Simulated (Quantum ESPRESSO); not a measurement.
# The (110) face of zinc-blende GaP (22-atom slab): surface electronic structure, part 3 of 4

How far below the vacuum do the levels of the (110) face of zinc-blende GaP (22-atom slab) lie, and where along the normal do they sit?

Quantum ESPRESSO 7.5; DFT, PBEsol, plane waves, ultrasoft GBRV pseudopotentials, scalar-relativistic.

So far, gap on the k-mesh (eV): step 3 (self-consistent run) 1.18.

### 5. Projected DOS and spectra

projwfc.x splits the states by atom and shell, which the spectra need, since each shell has its own cross section.

Contents of projwfc.in:

```
&projwfc
  prefix = 'pes'
  outdir = './tmp'
  filpdos = 'pes'
  ngauss = 0
  degauss = 0.00882
  DeltaE = 0.05
  Emin = -26.64
  Emax = 15.36
/
```

On the command line:

```bash
> OMP_NUM_THREADS=1 mpirun -n 4 projwfc.x -in projwfc.in > projwfc.out
```

The log of the run:

```text
[banner, memory and clock lines left out]
Program PROJWFC v.7.5 starts

          URL

     ./tmp/pes.save/

     IMPORTANT: XC functional enforced from input :
     Exchange-correlation= PBESOL
                           (   1   4  10   8   0   0   0)
     Any further DFT definition will be discarded
     Please, verify this is what you really want

     Check: negative core charge=   -0.000001

     negative rho (up, down):  7.355E-04 0.000E+00

     Gaussian broadening (read from input): ngauss,degauss=   0    0.008820

     Calling projwave ....
     one sub-group per band group will be used

     linear algebra parallelized on   4 procs

  Problem Sizes
  natomwfc =          176
  nx       =           88
  nbnd     =          157
  nkstot   =           20
  npwx     =         5139
  nkb      =          396

     Atomic states used for projection
     (read from pseudopotential files):

     state #   1: atom   1 (P  ), wfc  1 (l=0 m= 1)
     state #   2: atom   1 (P  ), wfc  2 (l=1 m= 1)
     state #   3: atom   1 (P  ), wfc  2 (l=1 m= 2)
     state #   4: atom   1 (P  ), wfc  2 (l=1 m= 3)
     state #   5: atom   2 (Ga ), wfc  1 (l=1 m= 1)
     state #   6: atom   2 (Ga ), wfc  1 (l=1 m= 2)
     state #   7: atom   2 (Ga ), wfc  1 (l=1 m= 3)
     state #   8: atom   2 (Ga ), wfc  2 (l=2 m= 1)
     state #   9: atom   2 (Ga ), wfc  2 (l=2 m= 2)
     state #  10: atom   2 (Ga ), wfc  2 (l=2 m= 3)
     state #  11: atom   2 (Ga ), wfc  2 (l=2 m= 4)
     state #  12: atom   2 (Ga ), wfc  2 (l=2 m= 5)
     state #  13: atom   2 (Ga ), wfc  3 (l=0 m= 1)
     state #  14: atom   2 (Ga ), wfc  4 (l=1 m= 1)
     state #  15: atom   2 (Ga ), wfc  4 (l=1 m= 2)
     state #  16: atom   2 (Ga ), wfc  4 (l=1 m= 3)
     state #  17: atom   3 (Ga ), wfc  1 (l=1 m= 1)
     state #  18: atom   3 (Ga ), wfc  1 (l=1 m= 2)
     state #  19: atom   3 (Ga ), wfc  1 (l=1 m= 3)
     state #  20: atom   3 (Ga ), wfc  2 (l=2 m= 1)
[...]
state #  29: atom   4 (P  ), wfc  1 (l=0 m= 1)
     state #  30: atom   4 (P  ), wfc  2 (l=1 m= 1)
     state #  31: atom   4 (P  ), wfc  2 (l=1 m= 2)
     state #  32: atom   4 (P  ), wfc  2 (l=1 m= 3)
[...]
state #  45: atom   6 (P  ), wfc  1 (l=0 m= 1)
     state #  46: atom   6 (P  ), wfc  2 (l=1 m= 1)
     state #  47: atom   6 (P  ), wfc  2 (l=1 m= 2)
     state #  48: atom   6 (P  ), wfc  2 (l=1 m= 3)
[...]
state #  61: atom   8 (P  ), wfc  1 (l=0 m= 1)
     state #  62: atom   8 (P  ), wfc  2 (l=1 m= 1)
     state #  63: atom   8 (P  ), wfc  2 (l=1 m= 2)
     state #  64: atom   8 (P  ), wfc  2 (l=1 m= 3)
[...]
state # 157: atom  20 (P  ), wfc  1 (l=0 m= 1)
     state # 158: atom  20 (P  ), wfc  2 (l=1 m= 1)
     state # 159: atom  20 (P  ), wfc  2 (l=1 m= 2)
     state # 160: atom  20 (P  ), wfc  2 (l=1 m= 3)
[...]
state # 165: atom  21 (Ga ), wfc  2 (l=2 m= 2)
     state # 166: atom  21 (Ga ), wfc  2 (l=2 m= 3)
     state # 167: atom  21 (Ga ), wfc  2 (l=2 m= 4)
     state # 168: atom  21 (Ga ), wfc  2 (l=2 m= 5)
     state # 169: atom  21 (Ga ), wfc  3 (l=0 m= 1)
     state # 170: atom  21 (Ga ), wfc  4 (l=1 m= 1)
     state # 171: atom  21 (Ga ), wfc  4 (l=1 m= 2)
     state # 172: atom  21 (Ga ), wfc  4 (l=1 m= 3)
     state # 173: atom  22 (P  ), wfc  1 (l=0 m= 1)
     state # 174: atom  22 (P  ), wfc  2 (l=1 m= 1)
     state # 175: atom  22 (P  ), wfc  2 (l=1 m= 2)
     state # 176: atom  22 (P  ), wfc  2 (l=1 m= 3)

 k =   0.0000000000  0.0000000000  0.0000000000
==== e(   1) =   -91.19404 eV ====
     psi = 0.321*[#   5]+0.321*[# 161]+0.179*[#   7]+0.179*[# 163]
    |psi|^2 = 1.000
==== e(   2) =   -91.19401 eV ====
     psi = 0.321*[#   5]+0.321*[# 161]+0.179*[#   7]+0.179*[# 163]
    |psi|^2 = 1.000
==== e(   3) =   -91.04948 eV ====
     psi = 0.320*[#   7]+0.320*[# 163]+0.178*[#   5]+0.178*[# 161]+0.001*[#  33]
          +0.001*[# 129]
    |psi|^2 = 1.000
==== e(   4) =   -91.04947 eV ====
     psi = 0.320*[#   7]+0.320*[# 163]+0.179*[#   5]+0.179*[# 161]
    |psi|^2 = 1.000
==== e(   5) =   -91.04766 eV ====
     psi = 0.414*[#  33]+0.414*[# 129]+0.085*[#  35]+0.085*[# 131]
    |psi|^2 = 1.000
==== e(   6) =   -91.04763 eV ====
     psi = 0.414*[#  33]+0.414*[# 129]+0.085*[#  35]+0.085*[# 131]
    |psi|^2 = 1.000
==== e(   7) =   -91.03720 eV ====
     psi = 0.415*[#  35]+0.415*[# 131]+0.085*[#  33]+0.085*[# 129]
    |psi|^2 = 1.000
==== e(   8) =   -91.03717 eV ====
     psi = 0.415*[#  35]+0.415*[# 131]+0.085*[#  33]+0.085*[# 129]
    |psi|^2 = 1.000
==== e(   9) =   -91.03320 eV ====
     psi = 0.500*[#  34]+0.500*[# 130]
    |psi|^2 = 1.000
==== e(  10) =   -91.03317 eV ====
     psi = 0.500*[#  34]+0.500*[# 130]
    |psi|^2 = 1.000
==== e(  11) =   -91.02062 eV ====
     psi = 0.500*[#   6]+0.500*[# 162]
    |psi|^2 = 1.000
==== e(  12) =   -91.02062 eV ====
     psi = 0.500*[#   6]+0.500*[# 162]
    |psi|^2 = 1.000
==== e(  13) =   -91.00549 eV ====
     psi = 0.456*[#  65]+0.456*[#  97]+0.043*[#  67]+0.043*[#  99]
    |psi|^2 = 1.000
==== e(  14) =   -91.00526 eV ====
     psi = 0.406*[#  65]+0.406*[#  97]+0.093*[#  67]+0.093*[#  99]
    |psi|^2 = 1.000
==== e(  15) =   -91.00479 eV ====
     psi = 0.456*[#  67]+0.456*[#  99]+0.043*[#  65]+0.043*[#  97]
    |psi|^2 = 1.000
==== e(  16) =   -91.00476 eV ====
     psi = 0.406*[#  67]+0.406*[#  99]+0.093*[#  65]+0.093*[#  97]
    |psi|^2 = 1.000
[...]
psi = 0.499*[#  66]+0.499*[#  98]
[...]
psi = 0.500*[#  66]+0.500*[#  98]
[...]
psi = 0.998*[#  82]
[...]
psi = 0.994*[#  81]+0.003*[#  49]+0.003*[# 113]
[...]
psi = 0.999*[#  83]
[...]
psi = 0.494*[#  49]+0.494*[# 113]+0.005*[#  81]+0.003*[#  51]+0.003*[# 115]

[...]
psi = 0.496*[#  49]+0.496*[# 113]+0.004*[#  51]+0.004*[# 115]
[...]
psi = 0.499*[#  50]+0.499*[# 114]+0.001*[#  82]
[...]
psi = 0.500*[#  50]+0.500*[# 114]
[...]
psi = 0.496*[#  51]+0.496*[# 115]+0.004*[#  49]+0.004*[# 113]
[...]
psi = 0.497*[#  51]+0.497*[# 115]+0.003*[#  49]+0.003*[# 113]
[...]
psi = 0.500*[#  18]+0.500*[# 146]
[...]
psi = 0.500*[#  18]+0.500*[# 146]
[...]
psi = 0.290*[#  17]+0.290*[# 145]+0.210*[#  19]+0.210*[# 147]
[...]
psi = 0.285*[#  17]+0.285*[# 145]+0.215*[#  19]+0.215*[# 147]
[...]
psi = 0.138*[#  36]+0.138*[# 132]+0.135*[#  10]+0.135*[# 166]+0.049*[#  39]
[...]
+0.003*[# 165]
[...]
+0.004*[# 135]+0.001*[#  32]+0.001*[# 160]
[...]
+0.001*[#  21]+0.001*[# 149]+0.001*[# 168]
[...]
+0.001*[#  21]+0.001*[# 149]
[...]
+0.002*[# 148]+0.002*[#  23]+0.002*[# 151]
[...]
+0.003*[#  56]+0.003*[# 120]
[...]
+0.002*[#  56]+0.002*[# 120]+0.001*[#  37]+0.001*[# 133]
[...]
+0.002*[#  23]+0.002*[# 151]+0.001*[#  39]+0.001*[# 135]
[...]
+0.005*[#  23]+0.005*[# 151]+0.002*[#  20]+0.002*[# 148]
[...]
+0.001*[# 148]
[...]
+0.003*[# 133]
[...]
+0.002*[#  69]+0.002*[# 101]+0.002*[#   9]+0.002*[# 165]
[...]
+0.002*[# 165]
[...]
+0.004*[#  37]+0.004*[# 133]
[...]
+0.001*[# 117]
[...]
+0.001*[# 117]
[...]
+0.001*[#  70]+0.001*[# 102]+0.001*[# 126]
[...]
+0.001*[#  61]+0.001*[# 125]
[...]
+0.001*[# 105]+0.001*[# 148]+0.001*[# 150]
[...]
+0.001*[#  48]+0.001*[# 142]+0.001*[# 144]
[...]
+0.001*[#  58]+0.001*[# 119]+0.001*[# 122]+0.001*[# 150]
[...]
+0.001*[# 151]+0.001*[#  89]
[...]
+0.001*[#  39]+0.001*[# 135]
[...]
+0.002*[#  77]+0.002*[# 109]+0.001*[#  28]+0.001*[# 156]
[...]
+0.001*[# 154]+0.001*[#  86]
[...]
+0.002*[#  42]+0.002*[# 138]
[...]
+0.002*[#  44]+0.002*[# 140]+0.001*[#   1]+0.001*[# 173]
[...]
+0.001*[# 125]+0.001*[# 141]
[...]
+0.003*[#  15]+0.003*[# 171]
[...]
+0.029*[# 107]+0.024*[#  15]+0.024*[# 171]
[...]
+0.036*[# 171]+0.002*[#  47]+0.002*[# 143]
[...]
+0.002*[# 121]+0.002*[# 125]+0.002*[# 141]+0.001*[#  92]
[...]
+0.001*[# 122]
[...]
+0.003*[# 155]+0.002*[#  63]+0.002*[# 127]
[...]
+0.001*[# 108]
[...]
+0.001*[#  88]
[...]
+0.002*[# 157]+0.001*[#  60]+0.001*[# 124]
[...]
k =   0.0000000000  0.1178510938  0.0000000000
[...]
psi = 0.500*[#  34]+0.500*[# 130]
[...]
psi = 0.500*[#  34]+0.500*[# 130]
[...]
psi = 0.500*[#   6]+0.500*[# 162]
[...]
psi = 0.500*[#   6]+0.500*[# 162]
[...]
psi = 0.443*[#  67]+0.443*[#  99]+0.057*[#  65]+0.057*[#  97]
[...]
psi = 0.500*[#  66]+0.500*[#  98]
[...]
psi = 0.500*[#  66]+0.500*[#  98]
[...]
psi = 0.999*[#  82]
[...]
psi = 0.996*[#  81]+0.002*[#  49]+0.002*[# 113]
[...]
psi = 0.999*[#  83]
[...]
psi = 0.495*[#  49]+0.495*[# 113]+0.005*[#  51]+0.005*[# 115]
[...]
psi = 0.500*[#  50]+0.500*[# 114]
[...]
psi = 0.500*[#  50]+0.500*[# 114]
[...]
psi = 0.495*[#  51]+0.495*[# 115]+0.005*[#  49]+0.005*[# 113]
[...]
psi = 0.496*[#  51]+0.496*[# 115]+0.004*[#  49]+0.004*[# 113]
[...]
psi = 0.500*[#  18]+0.500*[# 146]
[...]
psi = 0.500*[#  18]+0.500*[# 146]
[...]
psi = 0.279*[#  17]+0.279*[# 145]+0.221*[#  19]+0.221*[# 147]
[...]
psi = 0.277*[#  17]+0.277*[# 145]+0.223*[#  19]+0.223*[# 147]
[...]
psi = 0.279*[#  19]+0.279*[# 147]+0.221*[#  17]+0.221*[# 145]
[...]
psi = 0.277*[#  19]+0.277*[# 147]+0.223*[#  17]+0.223*[# 145]
[...]
+0.002*[# 118]
[...]
+0.001*[#  36]+0.001*[# 132]
[...]
+0.001*[# 151]
[...]
+0.001*[# 109]+0.001*[# 151]
[...]
+0.014*[#  36]+0.014*[# 132]+0.012*[#  20]+
[... cut ...]
# 176]
[...]
+0.001*[# 123]
[...]
+0.005*[# 125]+0.005*[# 137]+0.003*[#  96]
[...]
+0.003*[# 170]+0.001*[#  94]
[...]
+0.002*[#  46]+0.002*[# 142]+0.001*[#  57]+0.001*[# 121]
[...]
+0.002*[# 142]+0.001*[#  84]
[...]
+0.001*[# 160]
[...]
+0.002*[# 141]
[...]
+0.001*[#  41]+0.001*[#  70]+0.001*[# 102]+0.001*[# 137]
[...]
+0.002*[# 173]+0.001*[#  75]+0.001*[# 107]
[...]
+0.001*[# 109]
[...]
+0.002*[# 124]
[...]
+0.006*[# 143]+0.001*[#  59]+0.001*[# 123]
[...]
+0.003*[# 125]+0.003*[#  74]+0.003*[# 106]
[...]
+0.004*[#  31]+0.004*[# 159]+0.002*[#  78]+0.002*[# 110]
[...]
+0.002*[#  16]+0.002*[# 172]+0.001*[#  47]+0.001*[# 143]
[...]
+0.001*[#  58]+0.001*[# 122]
[...]
+0.002*[#   1]+0.002*[# 173]+0.001*[#  15]+0.001*[# 171]
    |psi|^2 = 0.847
==== e( 140) =     5.62380 eV ====
     psi = 0.069*[#  41]+0.069*[# 137]+0.046*[#  74]+0.046*[# 106]+0.043*[#  30]
[...]
+0.001*[# 111]
    |psi|^2 = 0.849
==== e( 141) =     5.81123 eV ====
     psi = 0.083*[#  25]+0.083*[# 153]+0.046*[#  58]+0.046*[# 122]+0.038*[#  90]
[...]
+0.002*[#  28]+0.002*[# 156]
    |psi|^2 = 0.839
==== e( 142) =     5.82909 eV ====
     psi = 0.064*[#  14]+0.064*[# 170]+0.046*[#  27]+0.046*[# 155]+0.045*[#  13]
[...]
+0.002*[#  74]+0.002*[# 106]
    |psi|^2 = 0.834
==== e( 143) =     6.10122 eV ====
     psi = 0.068*[#  14]+0.068*[# 170]+0.045*[#  91]+0.039*[#  42]+0.039*[# 138]
[...]
+0.002*[#  76]+0.002*[# 108]+0.001*[#  41]+0.001*[# 137]
    |psi|^2 = 0.828
==== e( 144) =     6.26457 eV ====
     psi = 0.070*[#  25]+0.070*[# 153]+0.044*[#  46]+0.044*[# 142]+0.044*[#  57]
[...]
+0.001*[#  58]+0.001*[# 122]
    |psi|^2 = 0.786
==== e( 145) =     6.68055 eV ====
     psi = 0.061*[#  26]+0.061*[# 154]+0.043*[#  25]+0.043*[# 153]+0.039*[#  48]
[...]
+0.005*[#  60]+0.005*[# 124]+0.005*[# 176]+0.004*[#  63]+0.004*[# 127]
          +0.003*[#  28]+0.003*[# 156]+0.002*[#  57]+0.002*[# 121]
    |psi|^2 = 0.790
==== e( 146) =     6.71636 eV ====
     psi = 0.054*[#  41]+0.054*[# 137]+0.049*[#  73]+0.049*[# 105]+0.045*[#  14]
          +0.045*[# 170]+0.038*[#  30]+0.038*[# 158]+0.034*[#  79]+0.034*[# 111]
          +0.030*[#  94]+0.028*[#  47]+0.028*[# 143]+0.024*[#  13]+0.024*[# 169]
          +0.023*[#  62]+0.023*[# 126]+0.016*[#   3]+0.016*[# 175]+0.013*[#  32]
          +0.013*[# 160]+0.012*[#  42]+0.012*[# 138]+0.012*[#  29]+0.012*[# 157]
          +0.010*[#  27]+0.010*[# 155]+0.008*[#  16]+0.008*[# 172]+0.006*[#  44]
          +0.006*[# 140]+0.005*[#  76]+0.005*[# 108]+0.002*[#  74]+0.002*[# 106]
          +0.002*[#  64]+0.002*[# 128]+0.001*[#  59]+0.001*[# 123]
    |psi|^2 = 0.793
==== e( 147) =     7.09986 eV ====
     psi = 0.071*[#  42]+0.071*[# 138]+0.070*[#  30]+0.070*[# 158]+0.041*[#  14]
          +0.041*[# 170]+0.039*[#  13]+0.039*[# 169]+0.029*[#  64]+0.029*[# 128]
          +0
```

The job ended after 11 s (4 MPI ranks of Arm Neoverse V2, shared host; 44 s of CPU time).

This step gave:

```
zero of energy                                 : valence-band maximum
gap from the DOS mesh                          : 1.176 eV
share of occupied states in no projected shell : 0.0018 of the occupied states in the window
```

The DOS has structure finer than the step of the table below, so its rows give means over 1 eV, whole bins alone (the curve runs from -16.5 to 4.51 eV). Peaks (eV: height): total -14.4: 344; P 3p -6.4: 9.29, -2.5: 11.0, -1.8: 11.5, -0.5: 9.51; Ga 4p -2.5: 6.17, -1.8: 5.62, 3.9: 5.62, 4.4: 8.71; P 3s -14.6: 2.36, -9.9: 7.67, -6.3: 0.970, 2.7: 1.56; Ga 4s -10.4: 1.85, -6.4: 7.69, 3.1: 3.75.

The DOS by E, zero at the valence-band maximum; means over each step; values in states/eV/cell:

| E (eV) | total | P 3p | Ga 4p | P 3s | Ga 4s | Ga 3d |
| --- | --- | --- | --- | --- | --- | --- |
| -15 | 33.4 | 0.0869 | 0.0749 | 0.408 | 0.0221 | 32.8 |
| -14 | 76.6 | 0.208 | 0.0433 | 0.195 | 0.0126 | 76.1 |
| -13 | 0.0142 | 1.6e-4 | 3.1e-4 | 0.00824 | 0.00538 | 0 |
| -12 | 2.20 | 0.104 | 0.214 | 1.18 | 0.664 | 0.0372 |
| -11 | 5.85 | 0.362 | 0.971 | 3.10 | 1.24 | 0.165 |
| -10 | 11.1 | 0.427 | 2.40 | 6.55 | 1.35 | 0.373 |
| -9 | 2.83 | 0.0635 | 0.707 | 1.82 | 0.153 | 0.0802 |
| -8 | 0 | 0 | 0 | 0 | 0 | 0 |
| -7 | 1.78 | 0.848 | 0.107 | 0.0421 | 0.770 | 0.00426 |
| -6 | 11.4 | 5.19 | 1.19 | 0.716 | 4.20 | 0.0414 |
| -5 | 4.37 | 1.94 | 0.596 | 0.558 | 1.22 | 0.0281 |
| -4 | 6.17 | 3.30 | 1.78 | 0.413 | 0.628 | 0.0312 |
| -3 | 12.8 | 7.40 | 4.32 | 0.365 | 0.597 | 0.0519 |
| -2 | 15.6 | 9.78 | 4.99 | 0.254 | 0.400 | 0.0697 |
| -1 | 10.4 | 7.33 | 2.63 | 0.164 | 0.135 | 0.0573 |
| 0 | 3.54 | 2.89 | 0.457 | 0.114 | 0.0274 | 0.0194 |
| 1 | 1.19 | 0.157 | 0.694 | 0.0824 | 0.191 | 0.00194 |
| 2 | 7.29 | 1.50 | 2.92 | 0.658 | 1.51 | 0.0143 |
| 3 | 14.8 | 4.15 | 4.00 | 1.40 | 3.41 | 0.0265 |
| 4 | 12.5 | 2.81 | 5.19 | 0.912 | 1.53 | 0.0135 |

Simulated valence spectra by photon energy, shown to 13 eV, since a deeper line would dwarf them at some energies; the 100 % can be that line's tail at the edge; this run's widths, added to any smearing of the DOS itself: Gaussian 0.2 eV, Lorentzian 0.1 eV plus 0.05 an eV of depth. Table of intensity by binding energy, zero at the valence-band maximum; values in % of the maximum within 13 eV:

| binding energy (eV) | 21.2 eV | 60 eV | 150 eV | 1486.7 eV | 8047.8 eV |
| --- | --- | --- | --- | --- | --- |
| -1 | 1.51 | 1.70 | 1.26 | 1.52 | 1.04 |
| 0 | 20.2 | 12.6 | 5.48 | 6.54 | 4.70 |
| 1 | 65.8 | 29.0 | 12.8 | 21.0 | 18.4 |
| 2 | 93.0 | 34.8 | 16.2 | 31.7 | 33.3 |
| 3 | 68.6 | 24.1 | 12.2 | 27.8 | 35.4 |
| 4 | 28.2 | 13.0 | 7.23 | 17.1 | 26.7 |
| 5 | 20.1 | 14.0 | 7.67 | 18.6 | 38.0 |
| 6 | 35.8 | 21.9 | 11.9 | 34.8 | 84.1 |
| 7 | 7.36 | 7.65 | 5.93 | 11.6 | 21.3 |
| 8 | 2.74 | 7.97 | 6.70 | 9.58 | 10.1 |
| 9 | 10.6 | 23.3 | 14.7 | 28.3 | 39.3 |
| 10 | 19.1 | 33.1 | 23.4 | 59.6 | 98.5 |
| 11 | 8.67 | 29.8 | 25.5 | 47.5 | 66.9 |
| 12 | - | 41.7 | 40.1 | 49.4 | 38.2 |

Maxima picked by a test of local sharpness, so broad peaks and shoulders can be missing; peaks within 0.45 eV of a curve's cut are left out. Valence peaks, by row:

| photon energy (eV) | binding energy (eV) | height (% of the maximum within 13 eV) | main shell | its share (%) |
| --- | --- | --- | --- | --- |
| 21.2 | 9.811 | 19.58 | Ga 4p | 54.25 |
| 21.2 | 6.261 | 38.63 | P 3p | 81.26 |
| 21.2 | 2.411 | 86.92 | P 3p | 67.61 |
| 21.2 | 1.761 | 100 | P 3p | 70.71 |
| 21.2 | 0.4607 | 85.6 | P 3p | 86.56 |
| 60 | 14.46 | 1217 | Ga 3d | 99.83 |
| 60 | 9.861 | 33.34 | P 3s | 46.88 |
| 60 | 6.111 | 22.09 | P 3p | 56.16 |
| 60 | 1.661 | 39.85 | P 3p | 87.04 |
| 60 | 0.4607 | 57.88 | P 3p | 89.32 |
| 150 | 14.46 | 1213 | Ga 3d | 99.92 |
| 150 | 6.211 | 12.36 | P 3p | 44.26 |
| 150 | 1.711 | 17.73 | P 3p | 77.1 |
| 150 | 0.4607 | 21.06 | P 3p | 82.57 |
| 1487 | 14.41 | 1181 | Ga 3d | 99.65 |
| 1487 | 9.961 | 59.61 | P 3s | 57.17 |
| 1487 | 6.261 | 39.39 | Ga 4s | 53.23 |
| 1487 | 3.061 | 27.99 | P 3p | 39.89 |
| 1487 | 2.461 | 31.77 | P 3p | 45.59 |
| 1487 | 1.811 | 33.06 | P 3p | 50.05 |
| 1487 | 0.4607 | 22.82 | P 3p | 61.16 |
| 8048 | 14.41 | 267.9 | Ga 3d | 96.99 |
| 8048 | 9.961 | 98.58 | P 3s | 68.05 |
| 8048 | 6.311 | 100 | Ga 4s | 83.99 |
| 8048 | 3.111 | 36.21 | Ga 4s | 38.12 |
| 8048 | 2.461 | 35.81 | Ga 4p | 39.27 |
| 8048 | 1.861 | 33.87 | Ga 4p | 41.22 |
| 8048 | 0.4607 | 18.27 | P 3p | 32.14 |

Shapes are the site's partial DOS without matrix elements, which overweights lines from ligand s bands. Table of intensity by emission energy less the core level's binding energy, zero at the valence-band maximum; read off at these points; 7 of 10 lines; values in % of the unpolarised maximum:

| emission energy less the core level's binding energy (eV) | P K-beta | P K-beta, E along x | P K-beta, E along y | P K-beta, E along z | P L2,3 | Ga K-beta valence | Ga K-beta valence, E along x |
| --- | --- | --- | --- | --- | --- | --- | --- |
| -16.0 | 0.680 | 0.698 | 0.680 | 0.662 | 1.60 | 3.03 | 3.20 |
| -15.0 | 1.55 | 1.60 | 1.55 | 1.51 | 6.21 | 4.35 | 4.59 |
| -14.0 | 1.88 | 1.93 | 1.87 | 1.82 | 6.47 | 5.98 | 6.29 |
| -13.0 | 1.39 | 1.43 | 1.39 | 1.36 | 6.84 | 8.96 | 9.40 |
| -12.0 | 2.38 | 2.43 | 2.37 | 2.33 | 26.2 | 15.9 | 16.6 |
| -11.0 | 4.23 | 4.37 | 4.23 | 4.10 | 61.2 | 26.9 | 28.4 |
| -10.0 | 4.82 | 4.99 | 4.86 | 4.60 | 99.8 | 34.4 | 36.9 |
| -9.0 | 3.81 | 4.04 | 3.72 | 3.65 | 46.0 | 27.9 | 31.0 |
| -8.0 | 5.44 | 5.82 | 5.45 | 5.05 | 7.39 | 19.9 | 21.9 |
| -7.0 | 20.0 | 21.8 | 20.2 | 18.0 | 5.16 | 22.2 | 23.7 |
| -6.0 | 41.3 | 44.7 | 41.0 | 38.3 | 13.4 | 30.5 | 31.6 |
| -5.0 | 30.5 | 31.8 | 30.4 | 29.3 | 11.9 | 39.5 | 40.4 |
| -4.0 | 44.3 | 45.4 | 44.5 | 42.9 | 9.05 | 62.5 | 63.9 |
| -3.0 | 79.2 | 81.3 | 78.6 | 77.5 | 7.90 | 92.0 | 93.6 |
| -2.0 | 99.5 | 100 | 99.7 | 98.8 | 5.55 | 98.3 | 101 |
| -1.8 | 99.8 | 99.9 | 100 | 99.3 | 5.11 | 95.3 | 98.2 |
| -1.0 | 82.0 | 75.9 | 82.6 | 87.6 | 3.86 | 71.7 | 76.5 |
| 0.0 | 36.9 | 25.0 | 37.4 | 48.4 | 2.38 | 36.7 | 40.9 |
| 1.0 | 7.11 | 5.77 | 7.22 | 8.35 | 0.288 | 17.2 | 18.9 |

[end of part 3 of 4]

[Logs are printed without paths, hosts, clocks, repeated set-up lines and the standing remarks that a program may print on its own settings, such as how far it seeks lower states.]

[Hosts, paths, dates, database ids (printed as entryN), source tags and the programs' standing remarks are cut or masked in the printed files.]

[Maps of the electrostatic potential energy from the unnamed code leave out the sawtooth potential of an applied field or a dipole correction, so their vacuum need not be flat; work functions include it.]
